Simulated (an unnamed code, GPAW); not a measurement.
# How SrHg2N2 (model structure) absorbs and reflects light

Aim: the dielectric function of SrHg2N2 (model structure), and the optical constants that follow from it. The structure is a model built here, which may or may not match a known phase. It was built so: All Cd replaced by Hg and P replaced by N in the P-3m1 structure of SrCd2P2. The cell is first relaxed with the unnamed code.

Method: DFT, RPBE, plane-wave PAW (GPAW data sets), scalar-relativistic, RPA, optical limit, in GPAW 26.7.0.

**1. Set-up**

Symmetry: P-3m1, No. 164, trigonal system. Conventional cell: a = 3.819 Å, b = 3.819 Å, c = 6.405 Å, α = 90.00°, β = 90.00°, γ = 120.00°. Nearest to Hg lie 4 N at 2.32 to 2.44 Å. Nearest to Sr lie 6 N at 2.74 Å. Nearest to N lie 4 Hg at 2.32 to 2.44 Å and 3 Sr at 2.74 Å. All Cd replaced by Hg and P replaced by N in the P-3m1 structure of SrCd2P2. Farther neighbours and most contacts between anions are not listed.

**2. Relaxation**

Spectra hang on bond lengths, so the cell is first brought to its minimum.

This step: DFT, RPBE, plane-wave PAW, default files, scalar-relativistic, relaxation (unnamed code).

Input file input.yaml:

```yaml
crystal:
  lattice:
    - [3.8191165968, 0.0, 0.0]
    - [-1.9095582984, 3.3074519928, 0.0]
    - [0.0, 0.0, 6.40519757]
  atoms:
    - { symbol: Hg, position: [0.6666666667, 0.3333333333, 0.36512872] }
    - { symbol: Hg, position: [0.3333333333, 0.6666666667, 0.63487128] }
    - { symbol: Sr, position: [0.0, 0.0, 0.0] }
    - { symbol: "N", position: [0.3333333333, 0.6666666667, 0.25432521] }
    - { symbol: "N", position: [0.6666666667, 0.3333333333, 0.74567479] }
kpoints:
  mp_grid: { grid: [7, 7, 4] }
scf:
  occupations: { method: fermi_dirac, width: 0.05 }
hamiltonian:
  xc: rpbe
output:
  forces: true
  stress: true
relax:
  f_tol: 0.02
  max_steps: 50
  cell: {}
```

On the command line:

```
> dft run input.yaml --threads 1 --pin off --max-ram 4096MiB --backend cpu --events-out ev --progress --plain --runs-dir out
```

Numbers of over 12 decimals in the logs are rounded to 6 here.

What it wrote:

```text
Engine: dft, aarch64-unknown-linux-gnu
Pseudopotentials: kind: paw
Pseudopotential: Hg, paw, valence charge 20, recommended cutoff 420 eV (normal), Hg.paw
Pseudopotential: Sr, paw, valence charge 10, recommended cutoff 420 eV (normal), Sr.paw
Pseudopotential: N, paw, valence charge 5, recommended cutoff 420 eV (normal), N.paw
Functional definition: RPBE
  parameter kappa = 0.804
  parameter beta = 0.066725
  exchange = rpbe_x(kappa = kappa, mu = beta*pi^2/3)
  correlation = pbe_c(beta = beta)
Crystal: 5 atoms, lattice volume = 80.908 Å³
Basis set: ecut = 420 eV, 1581 PW (Γ), exchange–correlation on 54×54×90 points (8 copies of the dense FFT grid, shifted against one another)
Bands: 36, of which v1, the nominal top of the filled ones, is band 30 counted from 1 (29 counted from 0)
Symmetry: 12 space group operations
Space group: P-3m1 (ITA 164), of the structure as read, at distance tolerance 4.3e-5 Å
k-points: 28 of 196
Non-local potential: Hg, projectors of the file, l = 0: 3, l = 1: 2, l = 2: 2, l = 3: 1
Non-local potential: Sr, projectors of the file, l = 0: 3, l = 1: 2, l = 2: 2
Non-local potential: N, projectors of the file, l = 0: 2, l = 1: 2, l = 2: 1
PAW form: soft (Blöchl's): semilocal exchange-correlation on the pseudo side does not see the compensation charge
PAW frozen core: Hg, regenerated for the run's functional, and the local potential with it (the file was generated under x = pbe(κ = 0.804, μ = 0.219515), c = pbe(β = 0.066725))
PAW frozen core: Sr, regenerated for the run's functional, and the local potential with it (the file was generated under x = pbe(κ = 0.804, μ = 0.219515), c = pbe(β = 0.066725))
PAW frozen core: N, regenerated for the run's functional, and the local potential with it (the file was generated under x = pbe(κ = 0.804, μ = 0.219515), c = pbe(β = 0.066725))
PAW one-centre angular grid: Hg, 590 points (default); XC on 64 Gauss nodes
PAW one-centre angular grid: Sr, 110 points (default); XC on 64 Gauss nodes
PAW one-centre angular grid: N, 110 points (default); XC on 64 Gauss nodes
Initial density: superposition of atomic densities (neutral atoms: chi_scale 0, normalization atom), corrected by the library's trained network
Initial wavefunctions: pseudopotential atomic-orbital guess
Functional: x = rpbe, c = pbe(β = 0.066725)
SCF iter   1: F=—  HF=-31975.098783 eV  |F-HF|=—  |Δ(HF+E_count)|=         —  Δρ=5.16e-3  dr2=3.38e-2  ethr=1.77e-3  ⟨swp⟩=7.8  Hψ=4640  notcnv=0  defer=1
preconditioner: auto → Kerker (q_TF=auto, 2.596 Å⁻¹)  [metal: Δε(μ)=0.121 eV  Ē_g=11.796 eV  σ=0.050 eV  W_gap=0.44  n_scr=22 (ndim 8)  ℏωp=26.8 eV  f_vac=0.005  D(μ)=0.31/eV (n_scr^D=0)]
SCF iter   2: F=—  HF=-31975.098750 eV  |F-HF|=—  |Δ(HF+E_count)|=   3.29e-5  Δρ=2.35e-3  dr2=6.65e-3  ethr=5.64e-5  ⟨swp⟩=1.9  Hψ=1491  notcnv=0  defer=8
SCF iter   3: F=—  HF=-31975.097838 eV  |F-HF|=—  |Δ(HF+E_count)|=   9.12e-4  Δρ=8.56e-4  dr2=1.37e-3  ethr=1.11e-5  ⟨swp⟩=2.6  Hψ=1450  notcnv=0  defer=8
SCF iter   4: F=—  HF=-31975.097682 eV  |F-HF|=—  |Δ(HF+E_count)|=   1.56e-4  Δρ=2.71e-4  dr2=1.39e-4  ethr=2.28e-6  ⟨swp⟩=2.0  Hψ=1117  notcnv=0  defer=8
SCF iter   5: F=—  HF=-31975.097716 eV  |F-HF|=—  |Δ(HF+E_count)|=   3.34e-5  Δρ=1.01e-4  dr2=1.60e-5  ethr=2.32e-7  ⟨swp⟩=2.0  Hψ=1385  notcnv=0  defer=8
SCF iter   6: F=—  HF=-31975.097705 eV  |F-HF|=—  |Δ(HF+E_count)|=   1.11e-5  Δρ=2.39e-5  dr2=5.40e-7  ethr=2.66e-8  ⟨swp⟩=2.0  Hψ=1542  notcnv=0  defer=8
SCF iter   7: F=-31975.097705 eV  HF=-31975.097705 eV  |F-HF|=2.45e-8  |Δ(HF+E_count)|=   8.88e-7  Δρ=6.38e-6  dr2=2.22e-8  ethr=1.67e-10  ⟨swp⟩=5.8  Hψ=4162  notcnv=0
SCF 1 converged in 7 iterations: F = -31975.097705 eV  dr2 = 2.22e-8
  greatest PAW one-centre occupation: 1.000 electrons in one spin orbital (limit 2), on the Hg atom at site 1 (counted from 0), in its partial waves of l = 0
relax step   1: F+E_penalty+E_count = -31975.09770541 eV  Δ(F+E_penalty+E_count) = +0.000e0 eV  max|allowed force component| = 1.434e0 eV/Å  Δτ_max = 0.0000 Å  P = +16.486 GPa  Ω = 80.908 Å³  (7 SCF iters, dr2 threshold 1.00e-7 eV, accepted)
Crystal: 5 atoms, lattice volume = 92.809 Å³
Basis set: ecut = 420 eV, 1799 PW (Γ), exchange–correlation on 54×54×90 points (8 copies of the dense FFT grid, shifted against one another)
Initial density: handed on by an earlier stage of this run
Initial wavefunctions: those handed on with the density
iter 1 solved again at ethr=2.30e-3 eV; its pass at ethr=3.10e-3 eV (dr2=1.38e0 eV) is discarded
SCF iter   1: F=—  HF=-31976.114099 eV  |F-HF|=—  |Δ(HF+E_count)|=         —  Δρ=2.48e-2  dr2=1.39e0  ethr=2.30e-3  ⟨swp⟩=1.0  Hψ=5759  notcnv=0
preconditioner: auto → Kerker (q_TF=auto, 2.537 Å⁻¹)  [metal: Δε(μ)=0.104 eV  Ē_g=11.260 eV  σ=0.050 eV  W_gap=0.46  n_scr=22 (ndim 8)  ℏωp=25.0 eV  f_vac=0.027  D(μ)=0.42/eV (n_scr^D=0)]
SCF iter   2: F=—  HF=-31975.912169 eV  |F-HF|=—  |Δ(HF+E_count)|=   2.02e-1  Δρ=9.17e-3  dr2=3.98e-1  ethr=2.30e-3  ⟨swp⟩=2.0  Hψ=1273  notcnv=0
preconditioner: auto → LDOS  [metal: Δε(μ)=0.092 eV  Ē_g=11.162 eV  σ=0.050 eV  W_gap=0.42  n_scr=22 (ndim 8)  ℏωp=25.0 eV  f_vac=0.027  D(μ)=0.46/eV (n_scr^D=2)  β→1.0]
SCF iter   3: F=—  HF=-31975.852745 eV  |F-HF|=—  |Δ(HF+E_count)|=   5.94e-2  Δρ=7.66e-3  dr2=1.43e-1  ethr=6.63e-4  ⟨swp⟩=3.0  Hψ=1922  notcnv=0  defer=30
SCF iter   4: F=—  HF=-31975.821239 eV  |F-HF|=—  |Δ(HF+E_count)|=   3.15e-2  Δρ=1.65e-3  dr2=1.94e-3  ethr=2.39e-4  ⟨swp⟩=2.8  Hψ=1611  notcnv=0  defer=30
SCF iter   5: F=—  HF=-31975.821686 eV  |F-HF|=—  |Δ(HF+E_count)|=   4.47e-4  Δρ=4.15e-4  dr2=9.90e-5  ethr=3.23e-6  ⟨swp⟩=2.0  Hψ=1559  notcnv=0  defer=30
SCF iter   6: F=—  HF=-31975.821716 eV  |F-HF|=—  |Δ(HF+E_count)|=   2.98e-5  Δρ=8.05e-5  dr2=5.08e-6  ethr=1.65e-7  ⟨swp⟩=2.0  Hψ=1553  notcnv=0  defer=30
SCF iter   7: F=—  HF=-31975.821721 eV  |F-HF|=—  |Δ(HF+E_count)|=   5.45e-6  Δρ=3.44e-5  dr2=9.46e-7  ethr=8.33e-10  ⟨swp⟩=5.5  Hψ=4123  notcnv=0
SCF iter   8: F=-31975.821721 eV  HF=-31975.821721 eV  |F-HF|=4.75e-8  |Δ(HF+E_count)|=   6.41e-8  Δρ=4.86e-6  dr2=1.85e-8  ethr=8.33e-10  ⟨swp⟩=4.5  Hψ=3380  notcnv=0
SCF 2 converged in 8 iterations: F = -31975.821721 eV  dr2 = 1.85e-8
relax step   2: F+E_penalty+E_count = -31975.82172136 eV  Δ(F+E_penalty+E_count) = -7.240e-1 eV  max|allowed force component| = 3.185e-1 eV/Å  Δτ_max = 0.1026 Å  P = -0.161 GPa  Ω = 92.809 Å³  energy of the carried Pulay correction = -1.567e-2 eV  (8 SCF iters, dr2 threshold 5.00e-7 eV, accepted)
Crystal: 5 atoms, lattice volume = 92.417 Å³
[...]
SCF iter   4: F=—  HF=-31975.865056 eV  |F-HF|=—  |Δ(HF+E_count)|=   1.40e-4  Δρ=2.08e-4  dr2=6.47e-5  ethr=2.53e-6  ⟨swp⟩=2.0  Hψ=1475  notcnv=0
SCF iter   5: F=—  HF=-31975.865127 eV  |F-HF|=—  |Δ(HF+E_count)|=   7.06e-5  Δρ=5.52e-5  dr2=2.50e-6  ethr=1.08e-7  ⟨swp⟩=2.0  Hψ=1465  notcnv=0
SCF iter   6: F=-31975.865129 eV  HF=-31975.865129 eV  |F-HF|=1.11e-7  |Δ(HF+E_count)|=   1.54e-6  Δρ=1.21e-5  dr2=8.38e-8  ethr=8.33e-10  ⟨swp⟩=5.0  Hψ=3513  notcnv=0
SCF 3 converged in 6 iterations: F = -31975.865129 eV  dr2 = 8.38e-8
relax step   3: F+E_penalty+E_count = -31975.86512869 eV  Δ(F+E_penalty+E_count) = -4.341e-2 eV  max|allowed force component| = 1.529e-1 eV/Å  Δτ_max = 0.0467 Å  P = -0.063 GPa  Ω = 92.417 Å³  energy of the carried Pulay correction = -1.518e-2 eV  (6 SCF iters, dr2 threshold 5.00e-7 eV, accepted)
[... from here on, the SCF cycles and remarks between the steps are left out ...]
relax step   4: F+E_penalty+E_count = -31975.88806530 eV  Δ(F+E_penalty+E_count) = -2.294e-2 eV  max|allowed force component| = 1.328e-1 eV/Å  Δτ_max = 0.0536 Å  P = +0.095 GPa  Ω = 92.044 Å³  energy of the carried Pulay correction = -1.472e-2 eV  (6 SCF iters, dr2 threshold 5.00e-7 eV, accepted)
relax step   5: F+E_penalty+E_count = -31975.89345459 eV  Δ(F+E_penalty+E_count) = -5.389e-3 eV  max|allowed force component| = 5.195e-2 eV/Å  Δτ_max = 0.0208 Å  P = -0.023 GPa  Ω = 92.402 Å³  energy of the carried Pulay correction = -1.517e-2 eV  (5 SCF iters, dr2 threshold 5.00e-7 eV, accepted)
relax step   6: F+E_penalty+E_count = -31975.89420915 eV  Δ(F+E_penalty+E_count) = -7.546e-4 eV  max|allowed force component| = 9.754e-3 eV/Å  Δτ_max = 0.0151 Å  P = +0.041 GPa  Ω = 92.482 Å³  energy of the carried Pulay correction = -1.526e-2 eV  (6 SCF iters, dr2 threshold 1.69e-7 eV, accepted)
relax step   7: F+E_penalty+E_count = -31975.89406926 eV  Δ(F+E_penalty+E_count) = +1.399e-4 eV  max|allowed force component| = 6.407e-3 eV/Å  Δτ_max = 0.0020 Å  P = -0.051 GPa  Ω = 92.593 Å³  energy of the carried Pulay correction = -1.540e-2 eV  (6 SCF iters, dr2 threshold 1.63e-8 eV, rejected (line search))
relax step   8: F+E_penalty+E_count = -31975.89419569 eV  Δ(F+E_penalty+E_count) = +1.346e-5 eV  max|allowed force component| = 1.326e-4 eV/Å  Δτ_max = 0.0018 Å  P = +0.002 GPa  Ω = 92.518 Å³  energy of the carried Pulay correction = -1.531e-2 eV  (7 SCF iters, accepted)
relax step   9: F+E_penalty+E_count = -31975.92544265 eV  Δ(F+E_penalty+E_count) = -3.125e-2 eV  max|allowed force component| = 1.197e-3 eV/Å  Δτ_max = 0.0000 Å  P = +0.417 GPa  Ω = 92.518 Å³  stress off target by 6.90e-1 GPa  SCF on the basis re-selected at this cell (its energy is not comparable with the rows above)  (8 SCF iters)
relax step  10: F+E_penalty+E_count = -31975.92592128 eV  Δ(F+E_penalty+E_count) = -4.786e-4 eV  max|allowed force component| = 1.032e-2 eV/Å  Δτ_max = 0.0070 Å  P = -0.115 GPa  Ω = 93.345 Å³  energy of the carried Pulay correction = -1.044e-3 eV  (5 SCF iters, dr2 threshold 5.00e-7 eV, accepted)
relax step  11: F+E_penalty+E_count = -31975.92617583 eV  Δ(F+E_penalty+E_count) = -2.545e-4 eV  max|allowed force component| = 1.150e-2 eV/Å  Δτ_max = 0.0026 Å  P = +0.020 GPa  Ω = 93.235 Å³  energy of the carried Pulay correction = -9.189e-4 eV  (5 SCF iters, dr2 threshold 8.37e-8 eV, accepted)
iter 1 solved again at ethr=2.94e-6 eV; its pass at ethr=3.10e-3 eV (dr2=1.77e-3 eV) is discarded
SCF iter   1: F=—  HF=-31975.926754 eV  |F-HF|=—  |Δ(HF+E_count)|=         —  Δρ=1.61e-4  dr2=7.39e-7  ethr=2.94e-6  ⟨swp⟩=3.0  Hψ=7053  notcnv=0
eigensolver tolerance schedule: the retry pair's looser diagonalisation over-reported the residual by 2386.46 of it (diagonalisation noise at an unbounded share of the residual, at the tolerance the schedule requests for it); recorded, not acted on — ethr = c·dr2/N_el stays at c = 1.0e-1
preconditioner: auto → LDOS  [metal: Δε(μ)=0.038 eV  Ē_g=10.993 eV  σ=0.050 eV  W_gap=0.19  n_scr=22 (ndim 8)  ℏωp=24.9 eV  f_vac=0.016  D(μ)=0.49/eV (n_scr^D=2)  β→1.0]
SCF iter   2: F=—  HF=-31975.927115 eV  |F-HF|=—  |Δ(HF+E_count)|=   3.62e-4  Δρ=1.93e-5  dr2=4.12e-7  ethr=1.23e-9  ⟨swp⟩=3.3  Hψ=2385  notcnv=0
SCF iter   3: F=—  HF=-31975.927115 eV  |F-HF|=—  |Δ(HF+E_count)|=   2.21e-7  Δρ=1.51e-5  dr2=2.58e-7  ethr=6.87e-10  ⟨swp⟩=2.1  Hψ=1519  notcnv=0
SCF iter   4: F=—  HF=-31975.927115 eV  |F-HF|=—  |Δ(HF+E_count)|=   1.32e-7  Δρ=5.97e-6  dr2=3.90e-8  ethr=4.29e-10  ⟨swp⟩=2.0  Hψ=1103  notcnv=0
SCF iter   5: F=—  HF=-31975.927115 eV  |F-HF|=—  |Δ(HF+E_count)|=   1.65e-8  Δρ=1.35e-6  dr2=2.67e-9  ethr=6.50e-11  ⟨swp⟩=2.0  Hψ=1147  notcnv=0
SCF iter   6: F=—  HF=-31975.927115 eV  |F-HF|=—  |Δ(HF+E_count)|=   1.04e-9  Δρ=2.35e-7  dr2=5.76e-11  ethr=4.44e-12  ⟨swp⟩=2.0  Hψ=1159  notcnv=0
SCF iter   7: F=-31975.927115 eV  HF=-31975.927115 eV  |F-HF|=7.28e-12  |Δ(HF+E_count)|=  7.28e-12  Δρ=5.87e-8  dr2=1.98e-12  ethr=1.00e-12  ⟨swp⟩=5.0  Hψ=3820  notcnv=0
SCF 12 converged in 7 iterations: F = -31975.927115 eV  dr2 = 1.98e-12
relax step  12: F+E_penalty+E_count = -31975.92711533 eV  Δ(F+E_penalty+E_count) = -9.395e-4 eV  max|allowed force component| = 1.116e-2 eV/Å  Δτ_max = 0.0000 Å  P = +0.023 GPa  Ω = 93.235 Å³  stress off target by 3.86e-2 GPa  SCF on the basis re-selected at this cell (its energy is not comparable with the rows above)  (7 SCF iters)
basis re-selected at this cell: Δ(F+E_penalty+E_count) = -9.395e-4 eV, ΔP = +0.003 GPa vs the last step (what re-selecting the basis moved, of the pressure what is left beyond the Pulay correction that the steps carried, after the strain that the cell walked since its last selection, with what the two solves' SCF thresholds leave and, on support functions, any second-order correction that the steps lacked; it is no m [...]
SCF converged after 7 iterations
Free energy (F): -31975.927115 eV
Harris-Foulkes:  -31975.927115 eV  (|F-HF|=7.28e-12)
Internal energy: -31975.923031 eV  (E = F + TS)
E sigma→0 (E₀):  -31975.925073 eV
Entropy (-TS):   -0.004085 eV (-0.817 meV/atom)
Fermi energy:    11.320058 eV
--- Per-component energies (eV) ---
  E_band       = -897.694884
  E_kinetic    = 1701.262956
  E_local      = -6913.101162  (includes V_loc(G=0)·N_el)
  E_nonlocal   = 436.397554
  E_hartree    = 2833.790455
  E_xc         = -733.345362
  E_vxc        = -836.032712  (∫ρ·V_xc dr)
  E_paw        = -22872.644708  (= ΣΔE_a)
  E_vpaw       = -953.804516  (= ΣTr[D̂ρ^β])
  E_aug_tail   = 0.002134  (compensation charges beyond the density's cutoff)
  E_ewald      = -6428.066650
  E_core_change = -0.218248  (= ΣΔE_core)
  E_smearing   = -0.004085  (= −TS)
  E_closure    = 0.000000  (closes the sum)
  Σ components = -31975.927115   (vs F -31975.927115, Δ=0.00e0)
--- Forces (eV/Å), atoms counted from 1 ---
  atom   1  Hg     0.00000000     0.00000000     0.00132799
  atom   2  Hg     0.00000000    -0.00000000    -0.00132799
  atom   3  Sr     0.00000000     0.00000000     0.00000000
  atom   4  N      0.00000000    -0.00000000    -0.01116188
  atom   5  N      0.00000000     0.00000000     0.01116188
  max |Σ_I F_I| component: 6.01e-17 eV/Å
--- Stress (GPa, compression-positive) ---
        0.038607       0.000000      -0.000000
        0.000000       0.038607       0.000000
       -0.000000       0.000000      -0.008825
  P = ⅓ Tr σ = 0.0228 GPa (0.228 kbar)
--- Relaxed structure (10 steps of the walk, 9 accepted, 2 SCFs on fresh bases) ---
  F+E_penalty+E_count = -31975.92711533 eV   max|allowed force component| = 1.116e-2 eV/Å   (the final SCF, on the basis selected at the relaxed cell)
  cell:  # Å, volume = 93.2350 Å³
    - [3.914072, 0.0, 0]
    - [-1.957036, 3.389686, 0]
    - [0, 0, 7.027336]
  atoms:
    - { symbol: Hg, position: [0.666667, 0.333333, 0.343356] }
    - { symbol: Hg, position: [0.333333, 0.666667, 0.656644] }
    - { symbol: Sr, position: [0, 0, 4.3332895374886796e-19] }
    - { symbol: N, position: [0.333333, 0.666667, 0.226234] }
    - { symbol: N, position: [0.666667, 0.333333, 0.773766] }
```

Wall time 50 s (1 thread of Arm Neoverse V1, shared host); peak memory 0.4 GiB.

Relaxation path:

```tsv
step	energy less that of the first step (eV)	largest force component (eV/Å)	pressure (GPa)	volume (Å³)
1	0.0000	1.4341	16.49	80.91
2	-0.7240	0.3185	-0.16	92.81
3	-0.7674	0.1529	-0.06	92.42
4	-0.7904	0.1328	0.10	92.04
5	-0.7958	0.0519	-0.02	92.40
6	-0.7965	0.0098	0.04	92.48
7	-0.7964	0.0064	-0.05	92.59
8	-0.7965	0.0001	0.00	92.52
9*	-0.8277	0.0012	0.42	92.52
10	-0.8282	0.0103	-0.11	93.34
11	-0.8285	0.0115	0.02	93.24
12*	-0.8294	0.0112	0.02	93.24
```

Relaxation steps marked * repeat the geometry before them on a plane-wave basis chosen anew for their cell, so energy and pressure can jump there. Relaxation step 7 was tried and not accepted.

The run keeps the 12 symmetry operations that it works with, so distortions that break them were not tested.

```tsv
conventional cell, symmetrised	before	after	change
a (Å)	3.819	3.914	+2.5 %
b (Å)	3.819	3.914	+2.5 %
c (Å)	6.405	7.027	+9.7 %
volume (Å³/atom)	16.18	18.65	+15.2 %
```

The atoms that moved most (Å, as changes of fractional coordinates times the final cell):

```tsv
atom	dx	dy	dz	length
N5	0.000	0.000	0.197	0.197
N4	0.000	0.000	-0.197	0.197
Hg2	0.000	0.000	0.153	0.153
Hg1	0.000	0.000	-0.153	0.153
```

Final coordinates:

```xyz
5
Lattice="3.9141 0.0000 0.0000 -1.9570 3.3897 0.0000 0.0000 0.0000 7.0273" Properties=species:S:1:pos:R:3 pbc="T T T"
Hg    1.9570    1.1299    2.4129
Hg    0.0000    2.2598    4.6145
Sr    0.0000    0.0000    0.0000
N     0.0000    2.2598    1.5898
N     1.9570    1.1299    5.4375
```

The relaxation ends with a largest force component of 0.011 eV/Å and a pressure of 0.02 GPa.

(Part 1 of 3 ends here.)

[Machine, clock and banner lines and Python warnings are left out of the logs.]

[Logs are printed without paths, hosts, clocks, repeated set-up lines and the standing remarks that a program may print on its own settings, such as how far it seeks lower states.]

[Hosts, paths, dates, database ids (printed as entryN), source tags and the programs' standing remarks are cut or masked in the printed files.]
